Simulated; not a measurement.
# Lattice dynamics of SnGe (model cell, started as rocksalt type), part 2 of 2

How does SnGe (model cell, started as rocksalt type) vibrate, and is this structure a minimum?

DFT PBEsol, scalar-relativistic, plane waves, PAW; PAW set soft_1.

So far. Step 4 (Relaxing to small forces for the phonons): The forces vanish by symmetry and the pressure is 0.009 GPa, within the tolerances set. The cell now holds 23.20 Å³/atom. Step 5 (Zone-centre response): Before it was imposed, the acoustic sum rule was missed by 1.5e-5 eV/Å². Small misses are needed for a sound result but don't prove that mesh and cutoff are converged. The lowest optical mode is real, 137 cm⁻¹. The relaxed cell has a = 5.704 Å (conventional setting).

The structure was built from a prototype and need not be the compound's stable phase.

**6. Response at finite wavevector**

Stability and thermal properties need the whole zone. Linear response on a 4×4×4 q mesh gives force constants as far as a supercell of that size would.

Contents of input.yaml:

```yaml
crystal:
  lattice:
    - [0.0, 2.8520754066, 2.8520754066]
    - [2.8520754066, 0.0, 2.8520754066]
    - [2.8520754066, 2.8520754066, 0.0]
  atoms:
    - { symbol: Ge, position: [0.0, 0.0, 0.0] }
    - { symbol: Sn, position: [0.5, 0.5, 0.5] }
kpoints:
  mp_grid: { grid: [12, 12, 12] }
hamiltonian:
  xc: pbesol
  pseudopotentials: { kind: paw, paw: { folder: soft_1 }, xc_functional: pbe }
scf:
  occupations: { method: methfessel_paxton, width: 0.2 }
output:
  eigenvalues: true
phonons:
  method: dfpt
  qmesh: [4, 4, 4]
  temperatures: { t_max: 1000, t_step: 50 }
  qpath:
    path:
      - [[0.0, 0.0, 0.0], [0.5, 0.0, 0.5], [0.625, 0.25, 0.625]]
      - [[0.375, 0.375, 0.75], [0.0, 0.0, 0.0], [0.5, 0.5, 0.5], [0.5, 0.25, 0.75], [0.5, 0.0, 0.5]]
    npoints: 10
```

On the command line:

```sh
$ dft run input.yaml --threads 4 --pin off --max-ram 10240MiB --backend cpu --events-out ev --progress --plain --runs-dir out
```

Numbers of over 12 decimals in the logs are rounded to 6 here.

What it wrote:

```text
[...]
Crystal: 2 atoms, lattice volume = 46.399 Å³
Basis set: ecut = 420 eV, 893 PW (Γ), exchange–correlation on 54×54×54 points (8 copies of the dense FFT grid, shifted against one another)
Bands: 18, of which v1, the nominal top of the filled ones, is band 14 counted from 1 (13 counted from 0)
Symmetry: 48 space group operations
k-points: 72 of 1728
[...]
SCF iter   1: F=—  HF=-10203.123760 eV  |F-HF|=—  |Δ(HF+E_count)|=         —  Δρ=1.71e-2  dr2=1.23e-1  ethr=3.10e-3  ⟨swp⟩=5.6  Hψ=6301  notcnv=0
[...]
SCF iter  11: F=-10203.103229 eV  HF=-10203.103229 eV  |F-HF|=1.82e-12  |Δ(HF+E_count)|=  1.82e-12  S|Δr|=    0.00e0  Δρ=1.43e-8  dr2=5.70e-14  ethr=1.00e-12  ⟨swp⟩=5.7  Hψ=4985  notcnv=0
SCF 1 converged in 11 iterations: F = -10203.103229 eV  dr2 = 5.70e-14
[...]
SCF iter   6: F=-10203.103229 eV  HF=-10203.103229 eV  |F-HF|=1.64e-11  |Δ(HF+E_count)|=    0.00e0  S|Δr|=    0.00e0  Δρ=1.75e-7  dr2=7.26e-12  ethr=1.00e-12  ⟨swp⟩=2.0  Hψ=2308  notcnv=0
SCF 2 converged in 6 iterations: F = -10203.103229 eV  dr2 = 7.26e-12
phonons: the bands overlap, so this run is a metal and interpolates without the dipole-dipole term. If the crystal is really an insulator or semiconductor, its LO-TO splitting is missing
NSCF: frozen V_eff on 72 k-points
[...]
DFPT response loops at q = (0, 0, 0) (fractional): preconditioner auto → Kerker (q_TF=auto, 2.508 Å⁻¹) (partly filled bands, converged f_vac=0.000); β = 1.00, the filter's whole step (`scf.mixing.beta` (0.50) is not read by the response loops under this deck's `scf.mixing.preconditioner`; to damp them name `kerker` or `kerker_dos`, under which they read `scf.mixing.beta`, and type it under 1.00, their step now; both keys bind the ground state too); Broyden in place of MSR1
[...]
SCF converged after 11 iterations
[...]
Free energy (F): -10203.103229 eV
[...]
Internal energy: -10203.101960 eV  (E = F + TS)
E sigma→0 (E₀):  -10203.102912 eV
Entropy (-TS):   -0.001270 eV (-0.635 meV/atom)
Fermi energy:    10.458772 eV
[...]
--- Band table (eV; the first three rows and the last of 72) ---
  k-point 0: bands = [... 10 lower, -1.5639, 9.9528, 10.6243, 10.6243, 10.6243, 16.6574, 16.6574, 16.6574]
  k-point 1: bands = [... 10 lower, -1.4697, 8.8264, 10.6277, 10.6277, 11.5020, 16.0968, 16.0968, 16.1704]
  k-point 2: bands = [... 10 lower, -1.1876, 7.3275, 10.6528, 10.6528, 12.2191, 15.0823, 15.0823, 15.4995]
  k-point 71: bands = [... 10 lower, 2.5536, 3.6511, 6.2371, 6.2371, 12.9033, 13.2862, 17.1104, 17.1104]
--- Phonons (Γ-DFPT): 2 representative perturbations + reference (Σ response iterations 6) ---
  ASR residual: 1.485e-5 → 0.000e0 eV/Å²; symmetrization residual: 9.773e-6 eV/Å²
  ASR residual per site (eV/Å²): 1.48e-5 5.27e-6
  Γ frequencies (cm⁻¹): 0.00 0.00 0.00 137.25 137.25 137.25
--- Phonons (arbitrary-q DFPT): 8 irreducible q on the 4×4×4 mesh ---
  q = [0.0000, 0.0000, 0.0000] (star 1, of the zone-centre solve; hermiticity 6.26e-6, symmetrization 4.65e-12): -0.00 0.00 0.00 137.25 137.25 137.25
  q = [0.0000, 0.0000, 0.2500] (star 8, 2 solved perturbations on 936 of 1728 k-point pairs; hermiticity 2.60e-6, symmetrization 4.21e-12): 57.21 57.21 77.83 102.55 102.55 108.73
[...]
q = [0.0000, 0.2500, 0.2500] (star 6, 4 solved perturbations in 1608 linear systems a pass and spin channel, the states on 510 of 1728 k-point pairs; hermiticity 2.58e-6, symmetrization 1.61e-12): 12.26 12.26 95.19 109.02 142.88 142.88
[...]
sum rule: each row above includes the acoustic sum rule's correction from the zone centre's row sums; it moved no ω² by more than (0.24 cm⁻¹)²
  mesh force constants: q→R imaginary residual 7.88e-18; ASR residual 1.485e-5 → 0.000e0 eV/Å²; symmetrization residual 2.665e-15 eV/Å²
  interpolated dispersion: 62 rows × 6 modes
  density of states and harmonic sums: on the 20×20×20 q-mesh, interpolated from the force constants of a 4×4×4 supercell (no non-analytic term)
  largest difference from the sums on the solved wave vectors: F 2.50e-2 eV, S 3.27e-5 and C_V 7.76e-6 eV/K
  zero-point energy: 0.035631 eV/cell   skipped modes (ω ≤ 0): 27, of them read as no rigid motion or as one in doubt: 24 (5.025e-2 modes/cell left out, lowest -18.60 cm⁻¹)   left out of the sums: 8.44e-3 of the cell's modes: C_V's classical limit lies that fraction below 3 k_B per atom; for a crystal, a wire or a layer, F and S can be off by more, and a phonons.interpolated_qmesh denser along its periods is the remedy for the sampling
```

The job ended after 4.5 min (4 threads of Arm Neoverse V2, shared host; peak memory 3.4 GiB; 18 min of CPU time).

Numbers from this step:

* sum-rule residual before enforcement: 1.48e-5 eV/Å²
* lowest frequency on the path: -18.60 cm⁻¹
* highest frequency on the path or at a solved wavevector: 158.7 cm⁻¹
* lowest mode on the q mesh (acoustic modes at Γ apart): -11.47 cm⁻¹

Frequencies (cm⁻¹) solved at each irreducible wavevector; negative means imaginary. Frequencies by wavevector, by row:

```
q in reciprocal lattice units  star  mode 1  mode 2  mode 3  mode 4  mode 5  mode 6
                        0 0 0     1       0       0       0   137.2   137.2   137.2
                     0 0 0.25     8    57.2    57.2    77.8   102.5   102.5   108.7
                     0 0 -0.5     4    91.5    91.5   108.5   108.5   115.8   129.4
                  0 0.25 0.25     6    12.3    12.3    95.2     109   142.9   142.9
                  0 0.25 -0.5    24    56.1    68.4      74   126.3   133.5   148.8
                 0 0.25 -0.25    12    35.8    78.7   103.1   103.1   120.2   138.2
                  0 -0.5 -0.5     3   -11.5   -11.5    37.9   153.6   153.6   153.6
              0.25 -0.5 -0.25     6    37.3    37.3    97.7   120.3   147.5   147.5
```

Interpolated from a 4×4×4 q mesh. Phonon branches along the path, in cm⁻¹:

```
    point  branch 1  branch 2  branch 3  branch 4  branch 5  branch 6
        Γ         0         0         0       137       137       137
  halfway        12        12        95       109       143       143
        X       -12       -12        38       154       154       154
  halfway        30        38        38       145       147       156
        U        39        57        75       126       134       159
jump to K        39        57        75       126       134       159
  halfway        30        81        89        92       110       126
        Γ         0         0         0       137       137       137
  halfway        57        57        78       102       102       109
        L        92        92       109       109       116       129
  halfway        66        70        99       111       138       140
        W        37        37        98       120       148       148
  halfway        16        39        65       139       143       157
        X       -12       -12        38       154       154       154
```

The phonon branches as a text plot (rows in cm⁻¹):

```
    155 |        ***********                                *****
    148 |       * **   *    *                           ****  **
    140 |*     * *      **   **       **             ***    ***
    133 | *****          **    *    **  **       *****      **
    125 |       *         ***** *****          **  **
    118 |  *               *   *  **      *   *  **     ****
    111 |   *  *            *   ****       *** *********
    103 |                   ****            *  **  ***
     96 |    ****              * *           **       ******
     89 |    **            *    *            * *****
     81 |        *           *****          * *     *       *
     74 |                 * *                *       *       *
     66 |   *     **     * *     *         *          *
     59 |                 *       **        *          *
     52 |           *   **                              *     *
     44 |  *            *         **      **
     37 |            ***********    *                    ********
     29 |              *        *        **                 *  *
     22 | *                      *****                       *
     15 |  *****      *             *   **
      7 | *           *              *  *                     * *
      0 |*                            **
     -8 |       *                                              **
    -15 |        *****
         Γ           X  U|K            Γ         L        W     X
```

Tetrahedra on a 20×20×20 mesh, mean over bins of 2 cm-1. Interpolated from a 4×4×4 q mesh. Phonon density of states against wavenumber; read off at these points:

```
wavenumber (cm⁻¹)  phonon density of states (1/cm⁻¹/cell)
            -19.0                                  2.0e-5
            -13.0                                 0.00192
             -7.0                                 0.00253
             -1.0                                 0.00273
              5.0                                 0.00355
             11.0                                 0.00583
             17.0                                  0.0116
             23.0                                  0.0178
             31.0                                  0.0228
             37.0                                   0.031
             43.0                                  0.0359
             49.0                                  0.0310
             55.0                                  0.0307
             61.0                                  0.0316
             67.0                                  0.0342
             73.0                                  0.0398
             79.0                                  0.0548
             81.0                                  0.0589
             85.0                                  0.0506
             87.0                                  0.0583
             91.0                                  0.0330
             97.0                                  0.0513
            103.0                                  0.0317
            109.0                                  0.0422
            111.0                                  0.0619
            117.0                                  0.0523
            123.0                                  0.0562
            129.0                                  0.0717
            131.0                                  0.0718
            135.0                                  0.0644
            141.0                                  0.0732
            147.0                                  0.0493
            153.0                                  0.0389
            159.0                                 0.00114
```

The partial phonon density of states has structure finer than the step of the table below, so its rows give means over 5 cm⁻¹, whole bins alone (the curve runs from -28.6 to 173 cm⁻¹). Peaks (cm⁻¹: height): Ge 127.3: 0.0490; Sn 41.1: 0.0260, 81.7: 0.0430, 96.9: 0.0304, 142.5: 0.0244.

Phonopy on the run's constants, 17x17x17 mesh, Gaussian sigma 2.0 cm-1. Interpolated from a 4×4×4 q mesh. Table of partial phonon density of states by wavenumber; means over each step; values in 1/cm⁻¹/cell:

```
wavenumber (cm⁻¹)       Ge       Sn
              -25   8.3e-6   1.4e-5
              -20   4.0e-4   5.9e-4
              -15  0.00101  0.00151
              -10  0.00101  0.00153
               -5   7.5e-4  0.00112
                0   6.1e-4   9.2e-4
                5   9.2e-4  0.00141
               10  0.00276  0.00425
               15  0.00428  0.00680
               20  0.00500  0.00814
               25  0.00793   0.0127
               30  0.00827   0.0134
               35   0.0108   0.0179
               40   0.0140   0.0236
               45   0.0118   0.0201
               50   0.0116   0.0201
               55   0.0107   0.0190
               60   0.0116   0.0210
               65   0.0105   0.0203
               70   0.0126   0.0259
               75   0.0130   0.0299
               80   0.0136   0.0391
               85   0.0148   0.0376
               90   0.0124   0.0289
               95   0.0132   0.0265
              100   0.0150   0.0247
              105   0.0193   0.0152
              110   0.0345   0.0129
              115   0.0388   0.0151
              120   0.0373   0.0151
              125   0.0440   0.0192
              130   0.0463   0.0205
              135   0.0443   0.0224
              140   0.0410   0.0228
              145   0.0369   0.0214
              150   0.0272   0.0158
              155   0.0182   0.0104
              160  0.00367  0.00206
              165   4.7e-5   2.6e-5
              170        0        0
```

Second derivatives of the energy by pair, one row for each kind of neighbour of each atom listed. Each entry sums the pair over the periodic images of the supercell that the q mesh stands for, and in a polar crystal it holds the long-range dipole part too. Force constants by pair, by row:

```
atom  neighbour  distance (Å)  third of the trace (eV/Å²)  along the pair's line (eV/Å²)
 Ge1     itself             0                       3.382                              –
 Ge1         Sn         2.852                     -0.3776                         -1.538
 Ge1         Ge         4.033                     -0.1082                        -0.2707
 Ge1         Sn          4.94                      0.0355                         0.0611
 Ge1         Ge         5.704                      0.0281                         0.0565
 Ge1         Sn         6.377                     -0.0282                         -0.049
 Ge1         Ge         6.986                      0.0062                         0.0144
 Sn2     itself             0                       3.841                              –
 Sn2         Ge         2.852                     -0.3776                         -1.538
 Sn2         Sn         4.033                     -0.1119                        -0.2935
 Sn2         Ge          4.94                      0.0355                         0.0611
 Sn2         Sn         5.704                      -0.032                        -0.1217
 Sn2         Ge         6.377                     -0.0282                         -0.049
 Sn2         Sn         6.986                     -0.0079                         0.0017
```

Symmetry leaves 8 wavevectors to solve. The lowest mode among them, the acoustic zeros apart, lies at q = (0, -0.5, -0.5) and is imaginary, 11.5i cm⁻¹, so the energy falls along it. Between them the interpolated path dips to 19i cm⁻¹.

**7. Isotope substitution, element Ge, natural mass 72.63 amu**

An isotope changes the mass and not the force constants, so no new electronic calculation is needed; the shifts show which modes move this element.

The same force constants with the mass of Ge changed from 72.630 to 75.921 u (phonopy, no LO-TO term). Both lists are sorted by frequency; levels can cross, so a row need not hold one and the same mode. Modes under 3 cm⁻¹ are left out. Isotope shifts, by row:

```
          q  rank  natural mass (cm⁻¹)  changed mass (cm⁻¹)
      0 0 0     4                137.2                135.4
      0 0 0     5                137.2                135.4
      0 0 0     6                137.2                135.4
   0 0 0.25     1                57.21                56.76
   0 0 0.25     2                57.21                56.76
   0 0 0.25     3                77.83                77.54
   0 0 0.25     4                102.5                101.1
   0 0 0.25     5                102.5                101.1
   0 0 0.25     6                108.7                106.7
   0 0 -0.5     1                91.52                91.52
   0 0 -0.5     2                91.52                91.52
   0 0 -0.5     3                108.5                106.2
   0 0 -0.5     4                108.5                106.2
   0 0 -0.5     5                115.8                115.8
   0 0 -0.5     6                129.4                126.6
0 0.25 0.25     1                12.26                12.15
0 0.25 0.25     2                12.26                12.15
0 0.25 0.25     3                95.19                94.59
0 0.25 0.25     4                  109                107.3
0 0.25 0.25     5                142.9                  141
0 0.25 0.25     6                142.9                  141
```

A mode of this element alone would shift by -2.19 %. The highest zone-centre frequency without the field goes from 137.2 to 135.4 cm⁻¹ (-1.4 %). The product of the frequency ratios over all optical modes at Γ is 0.960; the product rule, (m/m′)^(3k/2) (M′/M)^(3/2) with k = 1 such atoms and M the mass of the cell, gives 0.960.

**8. Another isotope, element Sn, natural mass 118.71 amu**

The same for Sn, from 118.71 to 123.91 u.

The same force constants with the mass of Sn changed from 118.710 to 123.905 u (phonopy, no LO-TO term). Both lists are sorted by frequency; levels can cross, so a row need not hold one and the same mode. Modes under 3 cm⁻¹ are left out. Isotope shifts, by row:

```
          q  rank  natural mass (cm⁻¹)  changed mass (cm⁻¹)
      0 0 0     4                137.2                136.2
      0 0 0     5                137.2                136.2
      0 0 0     6                137.2                136.2
   0 0 0.25     1                57.21                 56.4
   0 0 0.25     2                57.21                 56.4
   0 0 0.25     3                77.83                76.42
   0 0 0.25     4                102.5                101.8
   0 0 0.25     5                102.5                101.8
   0 0 0.25     6                108.7                108.4
   0 0 -0.5     1                91.52                89.58
   0 0 -0.5     2                91.52                89.58
   0 0 -0.5     3                108.5                108.5
   0 0 -0.5     4                108.5                108.5
   0 0 -0.5     5                115.8                113.4
   0 0 -0.5     6                129.4                129.4
0 0.25 0.25     1                12.26                 12.1
0 0.25 0.25     2                12.26                 12.1
0 0.25 0.25     3                95.19                93.62
0 0.25 0.25     4                  109                108.5
0 0.25 0.25     5                142.9                141.7
0 0.25 0.25     6                142.9                141.7
```

A mode of this element alone would shift by -2.12 %. The highest zone-centre frequency without the field goes from 137.2 to 136.2 cm⁻¹ (-0.8 %). The product of the frequency ratios over all optical modes at Γ is 0.976; the product rule, (m/m′)^(3k/2) (M′/M)^(3/2) with k = 1 such atoms and M the mass of the cell, gives 0.976.

**9. Results**

- space group after relaxation (within 0.01 Å): Fm-3m
- volume per atom: 23.2 Å³
- electronic character: no gap on this mesh
- highest optical mode at the zone centre (no LO-TO term): 137 cm⁻¹
- lowest optical zone-centre mode: 137 cm⁻¹
- lowest mode on the q mesh (acoustic modes at Γ apart): -11.5 cm⁻¹
- highest frequency on the path or at a solved wavevector: 159 cm⁻¹
- imaginary modes on the 4×4×4 q mesh: yes

**Reading.** Modes are clearly imaginary (beyond 10i cm⁻¹) at 1 of the 8 irreducible wavevectors, most at q = (0, -0.5, -0.5) (11.5i cm⁻¹), so this structure is not a minimum of the energy. The optical modes at Γ form one degenerate level at 137 cm⁻¹. With no gap, or one that is small against the smearing, the frequencies hang on the k mesh and the smearing, most of all near Kohn anomalies. Spin-orbit coupling is left out, which can matter for the heavy elements here. The PAW files were made for PBE and serve the other functionals too. The starting cell was built on a prototype and not taken from a measurement, so the phase need not exist. These are harmonic frequencies at zero temperature: anharmonic shifts, linewidths and thermal expansion are left out.

[Logs are printed without paths, hosts, clocks, repeated set-up lines and the standing remarks that a program may print on its own settings, such as how far it seeks lower states.]

[Hosts, paths, dates, database ids (printed as entryN), source tags and the programs' standing remarks are cut or masked in the printed files.]
